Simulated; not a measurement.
## 1T-BiTeI under honeycomb InAs, AB: dipole of the cell against applied field, fitted and tested on a withheld row

System: 1T-BiTeI under honeycomb InAs, AB, 1 I, 1 Bi, 1 Te, 1 As and 1 In in the cell. Cell as run: a = 4.275, b = 4.275, c = 25.294 Å, angles 90.0, 90.0, 120.0°, 5 atoms. From the study “Stack of 1T-BiTeI under honeycomb InAs, shifted by a third of the diagonal in a perpendicular field”.

Method: plane-wave DFT, LDA, built-in PAW; response to a field along the normal, atoms held. The program's warnings: xc potential rough in thin density. Semilocal functionals give gaps that are too small, and excitons are not included. Spin-orbit coupling is left out, which matters for the bands of elements this heavy.

The table, with one value held back:

```csv
applied field (V/Å),dipole of the cell (e·Å)
-0.3,-0.1567
-0.1,0.0085
0,0.0908
0.1,?
0.5,0.5008
```

Choose a law, fit it, and give the withheld dipole of the cell (applied field = 0.1 V/Å).

**Law.** In a weak field the induced dipole is proportional to the field, so the points should lie on a straight line whose intercept is the permanent dipole. In symbols, p = c0 + c1 F, with dipole of the cell in e·Å.

**Fit.** Least squares on 4 rows: the means are 0.025 for F and 0.11085 for the value; the sums about the means are Sxx = 0.3475 and Sxy = 0.285475. So c1 = Sxy/Sxx = 0.821511 and c0 = 0.11085 − c1 × 0.025 = 0.090312.

```csv
applied field (V/Å),computed,fit,computed − fit
-0.3,-0.1567,-0.15614,-0.00056
-0.1,0.0085,0.00816,0.00034
0,0.0908,0.09031,0.00049
0.5,0.5008,0.50107,-0.00027
```

The slope, 0.822 e Å²/V, is the response of the cell; times 14.40 eV Å it is a polarisability volume α of 11.8 Å³. Over the cell's area of 15.83 Å², 4πα/A = 9.39 Å, which in a slab model is d (1 − 1/ε).

**Prediction.** At applied field = 0.1 V/Å the law predicts 0.17246 e·Å. The computed value is 0.1730 e·Å, 0.00054 above the prediction (0.3 % of it). The row lies between fitted rows, so this is an interpolation. The miss is 1.3 times the rms residual of the fit, 0.00043.

Measured cost of this study's runs, whether or not they are used above (LDA, InBiTeAsI, 5 atoms, k-mesh 12×12×1, cutoff 420 eV), all on 4 threads of Arm Neoverse V1, shared host:

| run | runs | wall time |
| --- | --- | --- |
| SCF, bands and DOS | 2 | 32 to 34 s each |
| SCF and bands | 3 | 25 to 26 s each |

[Logs are printed without paths, hosts, clocks, repeated set-up lines and the standing remarks that a program may print on its own settings, such as how far it seeks lower states.]

[Hosts, paths, dates, database ids (printed as entryN), source tags and the programs' standing remarks are cut or masked in the printed files.]

[Maps of the electrostatic potential energy from the program leave out the sawtooth potential of an applied field or a dipole correction, so their vacuum need not be flat; planar profiles and work functions include it.]
